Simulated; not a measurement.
**NbGe2As4 monolayer in a perpendicular field**

What dipole does a perpendicular field induce in the NbGe2As4 monolayer? A positive field points along +c.

Main program and level: unnamed code; plane-wave DFT, PBEsol-D3(BJ), built-in PAW.

### 1. The structure

The cell holds 7 atoms: 4 As, 2 Ge and 1 Nb. Its edges and angles: a = 3.730 Å, b = 3.730 Å, c = 49.841 Å, α = 90.0°, β = 90.0°, γ = 120.0°. Vacuum lies along c.

### 2. Relaxing the slab

The starting cell is a guess, so the in-plane lattice and the atoms are relaxed first, with the slab cut off from its images along the normal.

File input.yaml:

```yaml
crystal:
  lattice:
    - [3.73, 0.0, 0.0]
    - [-1.865, 3.2302747561, 0.0]
    - [0.0, 0.0, 49.8408518747]
  atoms:
    - { symbol: As, position: [0.0, 0.0, 0.4052900229] }
    - { symbol: Ge, position: [0.3333333333, 0.6666666667, 0.4226051092] }
    - { symbol: As, position: [0.3333333333, 0.6666666667, 0.4691532703] }
    - { symbol: Nb, position: [0.0, 0.0, 0.5], spin: 1.0 }
    - { symbol: As, position: [0.3333333333, 0.6666666667, 0.5308467297] }
    - { symbol: Ge, position: [0.3333333333, 0.6666666667, 0.5773948908] }
    - { symbol: As, position: [0.0, 0.0, 0.5947099771] }
  periodic: [true, true, false]
magnetization:
  spin_polarized: true
kpoints:
  mp_grid: { grid: [12, 12, 1] }
hamiltonian:
  xc: pbesol
  dispersion: d3bj
scf:
  occupations: { method: fermi_dirac, width: 0.05 }
  convergence: { dr2_threshold: 1.0e-09 }
relax:
  f_tol: 0.004
  max_steps: 90
  cell: {}
output:
  write_potential: true
  write_density: true
  volumetric_format: npy
```

On the command line:

```console
$ dft run input.yaml --threads 4 --pin off --max-ram 12288MiB --backend cpu --events-out ev --progress --plain --runs-dir out
```

Numbers of over 12 decimals in the logs are rounded to 6 here.

Output:

```text
Warning: relax.cell: scf.convergence.dr2_threshold = 1e-9 eV is looser than the 1.85211290277e-10 eV advised for a relaxation that steers and ends on the stress (1e-10 eV for each atom of the cell: 7, times the square of relax.cell.stress_2d_tol = 0.05 N/m over 19.4 Å (the atoms' height at the walk's start and 5 Å past either face), 2.572e-2 GPa, over a crystal's default 0.05). What an SCF threshold leaves in a stress goes as its square root, and in the free energy as the threshold itself, and one threshold admits the most on a small cell: [figures from the program's tests cut] Set scf.convergence.dr2_threshold to 1.85211290277e-10 eV or tighter. [rest of the remark cut]
Engine: dft, x86_64-unknown-linux-gnu
Pseudopotentials: kind: paw
Pseudopotential: As, paw, valence charge 15, recommended cutoff 420 eV (normal), As.paw
Pseudopotential: Ge, paw, valence charge 14, recommended cutoff 420 eV (normal), Ge.paw
Pseudopotential: Nb, paw, valence charge 13, recommended cutoff 420 eV (normal), Nb.paw
Functional definition: PBEsol
  exchange = pbesol_x
  correlation = pbesol_c
Crystal: 7 atoms, lattice volume = 600.529 Å³
Basis set: ecut = 420 eV, 11795 PW (Γ), exchange–correlation on 50×50×720 points (8 copies of the dense FFT grid, shifted against one another)
Bands: 62, of which v1, the nominal top of the filled ones, is band 51 counted from 1 (50 counted from 0)
Symmetry: 12 space group operations
Space group: P-6m2 (ITA 187), of the structure as read, at distance tolerance 8.4e-5 Å
Magnetic group: BNS 187.209 (UNI 1439), of the structure as read, at distance tolerance 8.4e-5 Å
k-points: 19 of 144 (time reversal used)
Non-local potential: As, projectors of the file, l = 0: 2, l = 1: 2, l = 2: 3, l = 3: 1
Non-local potential: Ge, projectors of the file, l = 0: 2, l = 1: 2, l = 2: 3, l = 3: 1
Non-local potential: Nb, projectors of the file, l = 0: 3, l = 1: 2, l = 2: 2, l = 3: 1
PAW form: soft (Blöchl's): semilocal exchange-correlation on the pseudo side does not see the compensation charge
PAW frozen core: As, regenerated for the run's functional, and the local potential with it (the file was generated under x = pbe(κ = 0.804, μ = 0.219515), c = pbe(β = 0.066725))
PAW frozen core: Ge, regenerated for the run's functional, and the local potential with it (the file was generated under x = pbe(κ = 0.804, μ = 0.219515), c = pbe(β = 0.066725))
PAW frozen core: Nb, regenerated for the run's functional, and the local potential with it (the file was generated under x = pbe(κ = 0.804, μ = 0.219515), c = pbe(β = 0.066725))
PAW one-centre angular grid: As, 590 points (default); XC on 64 Gauss nodes
PAW one-centre angular grid: Ge, 590 points (default); XC on 64 Gauss nodes
PAW one-centre angular grid: Nb, 590 points (default); XC on 64 Gauss nodes
Initial density: superposition of atomic densities (neutral atoms: chi_scale 0, normalization atom)
Starting moments: Σ|m| = 1 μB on 1 of 7 sites
Initial wavefunctions: pseudopotential atomic-orbital guess
Functional: x = pbesol(κ = 0.804, μ = 0.123457), c = pbesol(β = 0.046)
SCF iter   1: F=—  HF=-32257.466241 eV  |F-HF|=—  |Δ(HF+E_count)|=         —  Δρ=1.25e-2 (↑1.25e-2 ↓1.10e-2)  dr2=5.17e0  dr2_m=2.95e-2  M=0.606 μB ∫|m|=0.779 μB  β_m=0.30  ethr=3.10e-3  ⟨swp⟩=12.8  Hψ=12343  notcnv=0  defer=11
Mixer restart at iter 1: flushing history
preconditioner: auto → LDOS  [metal: Δε(μ)=0.035 eV  Ē_g=9.085 eV  σ=0.050 eV  W_gap=0.17  n_scr=86 (ndim 8)  ℏωp=8.7 eV  f_vac=0.732  D(μ)=1.86/eV (n_scr^D=10)]
spin=Collinear: LDOS preconditioning applied to the charge; magnetization (m = ρ↑ − ρ↓) channel mixes plain (no charge-response kernel on spin).
SCF iter   2: F=—  HF=-32256.666505 eV  |F-HF|=—  |Δ(HF+E_count)|=   8.00e-1  Δρ=7.98e-3 (↑7.98e-3 ↓7.09e-3)  dr2=1.57e0  dr2_m=1.55e-2  M=0.582 μB ∫|m|=0.745 μB  β_m=0.49  ethr=3.10e-3  ⟨swp⟩=3.1  Hψ=3643  notcnv=0  defer=141
SCF iter   3: F=—  HF=-32256.466299 eV  |F-HF|=—  |Δ(HF+E_count)|=   2.00e-1  Δρ=2.18e-3 (↑2.18e-3 ↓2.15e-3)  dr2=5.56e-2  dr2_m=2.89e-3  M=0.522 μB ∫|m|=0.654 μB  β_m=0.63  ethr=1.55e-3  ⟨swp⟩=3.2  Hψ=5114  notcnv=0  defer=141
SCF iter   4: F=—  HF=-32256.496356 eV  |F-HF|=—  |Δ(HF+E_count)|=         —  Δρ=1.63e-3 (↑1.63e-3 ↓1.28e-3)  dr2=1.15e-2  dr2_m=1.06e-2  M=0.321 μB ∫|m|=0.403 μB  β_m=0.63  ethr=5.51e-5  ⟨swp⟩=3.1  Hψ=5248  notcnv=0  defer=147
SCF iter   5: F=—  HF=-32256.496191 eV  |F-HF|=—  |Δ(HF+E_count)|=   1.65e-4  Δρ=9.21e-4 (↑9.21e-4 ↓9.14e-4)  dr2=1.30e-3  dr2_m=4.54e-3  M=0.246 μB ∫|m|=0.310 μB  β_m=0.81  ethr=1.14e-5  ⟨swp⟩=3.1  Hψ=4428  notcnv=0  defer=149
SCF iter   6: F=—  HF=-32256.498235 eV  |F-HF|=—  |Δ(HF+E_count)|=   2.04e-3  Δρ=6.12e-4 (↑6.07e-4 ↓6.12e-4)  dr2=1.25e-3  dr2_m=1.97e-3  M=0.165 μB ∫|m|=0.209 μB  β_m=0.91  ethr=1.29e-6  ⟨swp⟩=3.0  Hψ=5043  notcnv=0  defer=148
SCF iter   7: F=—  HF=-32256.499819 eV  |F-HF|=—  |Δ(HF+E_count)|=   1.58e-3  Δρ=1.92e-4 (↑1.84e-4 ↓1.92e-4)  dr2=1.13e-4  dr2_m=1.67e-4  M=0.049 μB ∫|m|=0.062 μB  β_m=0.85  ethr=1.24e-6  ⟨swp⟩=3.0  Hψ=5064  notcnv=0  defer=149
SCF iter   8: F=—  HF=-32256.499943 eV  |F-HF|=—  |Δ(HF+E_count)|=   1.25e-4  Δρ=6.11e-5 (↑5.98e-5 ↓6.11e-5)  dr2=2.70e-5  dr2_m=1.48e-5  M=0.017 μB ∫|m|=0.021 μB  β_m=0.79  ethr=1.12e-7  ⟨swp⟩=3.2  Hψ=5347  notcnv=0  defer=149
SCF iter   9: F=—  HF=-32256.499965 eV  |F-HF|=—  |Δ(HF+E_count)|=   2.16e-5  Δρ=1.24e-5 (↑1.24e-5 ↓1.08e-5)  dr2=1.80e-6  dr2_m=5.02e-7  M=0.002 μB ∫|m|=0.003 μB  β_m=0.81  ethr=2.68e-8  ⟨swp⟩=3.0  Hψ=4847  notcnv=0  defer=149
SCF iter  10: F=—  HF=-32256.499966 eV  |F-HF|=—  |Δ(HF+E_count)|=   1.26e-6  Δρ=4.85e-6 (↑4.85e-6 ↓4.07e-6)  dr2=2.91e-7  dr2_m=7.19e-8  M=0.001 μB ∫|m|=0.001 μB  β_m=0.72  ethr=1.79e-9  ⟨swp⟩=3.4  Hψ=5126  notcnv=0  defer=149
SCF iter  11: F=—  HF=-32256.499966 eV  |F-HF|=—  |Δ(HF+E_count)|=   1.09e-7  Δρ=1.76e-6 (↑1.76e-6 ↓1.34e-6)  dr2=9.00e-9  dr2_m=1.12e-8  M=0.000 μB ∫|m|=0.000 μB  β_m=0.76  ethr=2.88e-10  ⟨swp⟩=3.1  Hψ=4797  notcnv=0  defer=149
SCF iter  12: F=—  HF=-32256.499966 eV  |F-HF|=—  |Δ(HF+E_count)|=   5.20e-8  Δρ=3.99e-7 (↑3.99e-7 ↓3.61e-7)  dr2=1.57e-9  dr2_m=5.27e-10  M=-0.000 μB ∫|m|=0.000 μB  β_m=0.71  ethr=8.91e-12  ⟨swp⟩=4.0  Hψ=5702  notcnv=0  defer=149
SCF iter  13: F=-32256.499966 eV  HF=-32256.499966 eV  |F-HF|=1.24e-9  |Δ(HF+E_count)|=   4.35e-9  Δρ=1.52e-7 (↑1.52e-7 ↓1.24e-7)  dr2=2.10e-10  dr2_m=7.30e-11  M=-0.000 μB ∫|m|=0.000 μB  ethr=1.00e-12  ⟨swp⟩=8.2  Hψ=16113  notcnv=0
[...]
relax step   4: F+E_penalty+E_count = -32257.40109920 eV  Δ(F+E_penalty+E_count) = -8.712e-3 eV  max|allowed force component| = 4.071e-2 eV/Å  Δτ_max = 0.0418 Å  P = -0.008 N/m  Ω = 575.308 Å³  energy of the carried Pulay correction = +1.069e-3 eV  fix = [c, alpha, beta]  reactions: c -0.000 N/m  (9 SCF iters, accepted)
[...]
relax step   5: F+E_penalty+E_count = -32257.40121669 eV  Δ(F+E_penalty+E_count) = -1.175e-4 eV  max|allowed force component| = 4.020e-3 eV/Å  Δτ_max = 0.0044 Å  P = +0.002 N/m  Ω = 575.820 Å³  energy of the carried Pulay correction = +1.047e-3 eV  fix = [c, alpha, beta]  reactions: c +0.000 N/m  (7 SCF iters, accepted)
[...]
relax step   6: F+E_penalty+E_count = -32257.40121918 eV  Δ(F+E_penalty+E_count) = -2.490e-6 eV  max|allowed force component| = 3.049e-4 eV/Å  Δτ_max = 0.0006 Å  P = +0.001 N/m  Ω = 575.825 Å³  energy of the carried Pulay correction = +1.046e-3 eV  fix = [c, alpha, beta]  reactions: c +0.000 N/m  (5 SCF iters, accepted)
Initial wavefunctions: pseudopotential atomic-orbital guess (no wavefunctions were taken with the density)
iter 1 solved again at ethr=7.23e-7 eV; its pass at ethr=3.10e-3 eV (dr2=7.30e-4 eV) is discarded
SCF iter   1: F=—  HF=-32257.400263 eV  |F-HF|=—  |Δ(HF+E_count)|=         —  Δρ=7.91e-6 (↑7.91e-6 ↓7.91e-6)  dr2=3.51e-7  dr2_m=1.55e-11  M=-0.000 μB ∫|m|=0.000 μB  β_m=0.65  ethr=7.23e-7  ⟨swp⟩=7.2  Hψ=21612  notcnv=0
eigensolver tolerance schedule: the retry pair's looser diagonalisation over-reported the residual by 2081.29 of it (diagonalisation noise at 0.94 of the residual, at the tolerance the schedule requests for it); recorded, not acted on — ethr = c·dr2/N_el stays at c = 1.0e-1
spin=Collinear: LDOS preconditioning applied to the charge; magnetization (m = ρ↑ − ρ↓) channel mixes plain (no charge-response kernel on spin).
SCF iter   2: F=—  HF=-32257.400289 eV  |F-HF|=—  |Δ(HF+E_count)|=   2.61e-5  Δρ=4.68e-6 (↑4.68e-6 ↓4.68e-6)  dr2=2.15e-7  dr2_m=6.48e-12  M=-0.000 μB ∫|m|=0.000 μB  β_m=0.47  ethr=3.47e-10  ⟨swp⟩=4.6  Hψ=6991  notcnv=0
SCF iter   3: F=—  HF=-32257.400289 eV  |F-HF|=—  |Δ(HF+E_count)|=   4.63e-8  Δρ=2.05e-6 (↑2.05e-6 ↓2.05e-6)  dr2=2.57e-8  dr2_m=4.22e-12  M=-0.000 μB ∫|m|=0.000 μB  β_m=0.57  ethr=2.13e-10  ⟨swp⟩=2.2  Hψ=4239  notcnv=0
SCF iter   4: F=—  HF=-32257.400289 eV  |F-HF|=—  |Δ(HF+E_count)|=   2.62e-8  Δρ=5.53e-7 (↑5.53e-7 ↓5.52e-7)  dr2=2.09e-9  dr2_m=2.51e-12  M=-0.000 μB ∫|m|=0.000 μB  β_m=0.59  ethr=2.54e-11  ⟨swp⟩=2.5  Hψ=4048  notcnv=0
SCF iter   5: F=-32257.400289 eV  HF=-32257.400289 eV  |F-HF|=5.78e-10  |Δ(HF+E_count)|=   3.54e-9  Δρ=9.00e-8 (↑9.00e-8 ↓8.13e-8)  dr2=1.83e-10  dr2_m=5.48e-13  M=-0.000 μB ∫|m|=0.000 μB  ethr=1.00e-12  ⟨swp⟩=11.5  Hψ=18327  notcnv=0
the starting moments were not kept: the SCF closed with an absolute magnetisation of 4.8e-6 μB, where they sum to 1 μB in size (1 site). That is at most 0.1 of that sum. Measured as dr2_m measures the in/out step, that magnetisation stands 3.0e-12 eV from none, at or under the dr2_threshold of 1.0e-9 eV: it is no larger than a step whose dr2_m would equal this threshold.
SCF 7 converged in 5 iterations: F = -32257.400289 eV  dr2 = 1.83e-10
relax step   7: F+E_penalty+E_count = -32257.40028877 eV  Δ(F+E_penalty+E_count) = +9.304e-4 eV  max|allowed force component| = 2.825e-4 eV/Å  Δτ_max = 0.0000 Å  P = -0.003 N/m  Ω = 575.825 Å³  fix = [c, alpha, beta]  reactions: c -0.000 N/m  stress off target by 2.90e-3 N/m on what of the cell is left free  SCF on the basis re-selected at this cell (its energy is not comparable with the rows above)  (5 SCF iters)
basis re-selected at this cell: Δ(F+E_penalty+E_count) = +9.304e-4 eV, ΔP = -0.004 N/m vs the last step (what re-selecting the basis moved, of the pressure what is left beyond the Pulay correction that the steps carried, after the strain that the cell walked since its last selection, with what the two solves' SCF thresholds leave and, on support functions, any second-order correction that the steps lacked; it is no m [...]
SCF converged after 5 iterations
Magnetization: -0.0000 μB (50.5000 up, 50.5000 down)
Absolute magnetization: 0.0000 μB (∫|ρ↑−ρ↓|, with the PAW one-centre terms)
Spin contamination: 0.0000 ħ² per cell (⟨S²⟩ above its minimum at these occupations)
Per-site moments (μB) at R_I (Å): [(-2.3524571148769253e-8, 0.992838), (-4.796237580850111e-8, 0.991216), (1.199710281212398e-7, 0.991216), (-2.3951827567894873e-6, 1.067797), (1.1997102814356084e-7, 0.991216), (-4.7962376175732116e-8, 0.991216), (-2.3524571057297662e-8, 0.992838)]
Free energy (F): -32257.400289 eV
Harris-Foulkes:  -32257.400289 eV  (|F-HF|=5.78e-10)
Internal energy: -32257.377098 eV  (E = F + TS)
E sigma→0 (E₀):  -32257.388693 eV
Entropy (-TS):   -0.023191 eV (-3.313 meV/atom)
Fermi energy:    -5.071909 eV
--- Per-component energies (eV) ---
  E_band       = -2858.759535
  E_kinetic    = 1032.926496
  E_local      = -679933.739276  (includes V_loc(G=0)·N_el)
  E_nonlocal   = -1710.080581
  E_hartree    = 339111.782511
  E_xc         = -640.024718
  E_vxc        = -660.007119  (∫ρ·V_xc dr)
  E_paw        = -14148.473751  (= ΣΔE_a)
  E_vpaw       = 188.578562  (= ΣTr[D̂ρ^β])
  E_aug_tail   = 0.000632  (compensation charges beyond the density's cutoff)
  E_ewald      = 324026.554349
  E_disp       = -2.213056  (pairwise vdW)
  E_core_change = 5.890296  (= ΣΔE_core)
  E_smearing   = -0.023191  (= −TS)
  E_closure    = 0.000000  (closes the sum)
  Σ components = -32257.400289   (vs F -32257.400289, Δ=0.00e0)
--- Forces (eV/Å), atoms counted from 1 ---
  atom   1  As    -0.00000000     0.00000000    -0.00001530
  atom   2  Ge    -0.00000000     0.00000000    -0.00028251
  atom   3  As     0.00000000     0.00000000    -0.00005448
  atom   4  Nb    -0.00000000     0.00000000     0.00000000
  atom   5  As    -0.00000000     0.00000000     0.00005448
  atom   6  Ge    -0.00000000     0.00000000     0.00028251
  atom   7  As    -0.00000000     0.00000000     0.00001530
  max |Σ_I F_I| component: 2.40e-16 eV/Å
--- 2D stress c σ (N/m, compression-positive) ---
       -0.002904      -0.000000      -0.000000
       -0.000000      -0.002904      -0.000000
       -0.000000      -0.000000      -0.000000
  P = ½ c Tr σ = -0.0029 N/m
--- Band table (eV; the first three rows and the last of 38) ---
  k-point 0 ↑: bands = [... 47 lower, -5.2120, -5.0978, -5.0978, -4.6934, -2.9217, -2.8079, -1.8937, -1.8937, ... 7 higher]
  k-point 1 ↑: bands = [... 47 lower, -5.4256, -5.4102, -5.2736, -4.6558, -2.4346, -2.4297, -1.9631, -1.8192, ... 7 higher]
  k-point 2 ↑: bands = [... 47 lower, -5.8306, -5.6603, -5.6541, -4.7987, -2.7958, -2.7517, -1.9820, -1.7124, ... 7 higher]
  k-point 18 ↓: bands = [... 47 lower, -7.3854, -6.4911, -5.7228, -4.4160, -3.8570, -3.5849, -2.8803, -2.7515, ... 7 higher]
  the weakly bound empty levels are not read free of the cell's end (no_gap_told)
--- Relaxed structure (6 steps of the walk, 6 accepted, 1 SCFs on fresh bases) ---
  F+E_penalty+E_count = -32257.40028877 eV   max|allowed force component| = 2.825e-4 eV/Å   (the final SCF, on the basis selected at the relaxed cell)
  cell:  # Å, volume = 575.8253 Å³
    - [3.652476, -8.606931775738232e-18, 0]
    - [-1.826238, 3.163137, 0]
    - [0, 0, 49.8408518747]
  atoms:
    - { symbol: As, position: [1.0573552618554993e-17, -5.135725556199063e-17, 0.398386] }
    - { symbol: Ge, position: [0.333333, 0.666667, 0.421665] }
    - { symbol: As, position: [0.333333, 0.666667, 0.469878] }
    - { symbol: Nb, position: [1.0573552618554993e-17, -5.135725556199063e-17, 0.500000] }
    - { symbol: As, position: [0.333333, 0.666667, 0.530122] }
    - { symbol: Ge, position: [0.333333, 0.666667, 0.578335] }
    - { symbol: As, position: [1.0573552618554993e-17, -5.135725556199063e-17, 0.601614] }
```

The job ended after 2.7 min (4 threads of AMD EPYC 9R14 (Zen 4), shared host; peak memory 1.9 GiB).

Step by step:

```
step  energy less that of the first step (eV)  largest force component (eV/Å)  volume (Å³)
   1                                   0.0000                          2.5399       600.53
   2                                  -0.7749                          0.8651       586.76
   3                                  -0.8924                          0.2066       571.45
   4                                  -0.9011                          0.0407       575.31
   5                                  -0.9013                          0.0040       575.82
   6                                  -0.9013                          0.0003       575.83
  7*                                  -0.9003                          0.0003       575.83
```

Relaxation steps marked * repeat the geometry before them on a plane-wave basis chosen anew for their cell, so energy and pressure can jump there.

The run keeps the 12 symmetry operations that it works with, so distortions that break them were not tested.

```
cell as run  before  after  change
      a (Å)   3.730  3.652  -2.1 %
      b (Å)   3.730  3.652  -2.1 %
```

The atoms that moved most (Å, along periodic axes as changes of fractional coordinates times the final cell, across vacuum about the mean position):

```
atom     dx     dy      dz  length
 As7  0.000  0.000   0.344   0.344
 As1  0.000  0.000  -0.344   0.344
 Ge2  0.000  0.000  -0.047   0.047
 Ge6  0.000  0.000   0.047   0.047
 As3  0.000  0.000   0.036   0.036
 As5  0.000  0.000  -0.036   0.036
```

Numbers from this step:

- energy at zero smearing: -32257.3887 eV

The lattice constant a goes from 3.730 to 3.652 Å.

(Part 1 of 4 ends here.)

[Logs are printed without paths, hosts, clocks, repeated set-up lines and the standing remarks that a program may print on its own settings, such as how far it seeks lower states.]

[Hosts, paths, dates, database ids (printed as entryN), source tags and the programs' standing remarks are cut or masked in the printed files.]

[Maps of the electrostatic potential energy from the program leave out the sawtooth potential of an applied field or a dipole correction, so their vacuum need not be flat; planar profiles and work functions include it.]
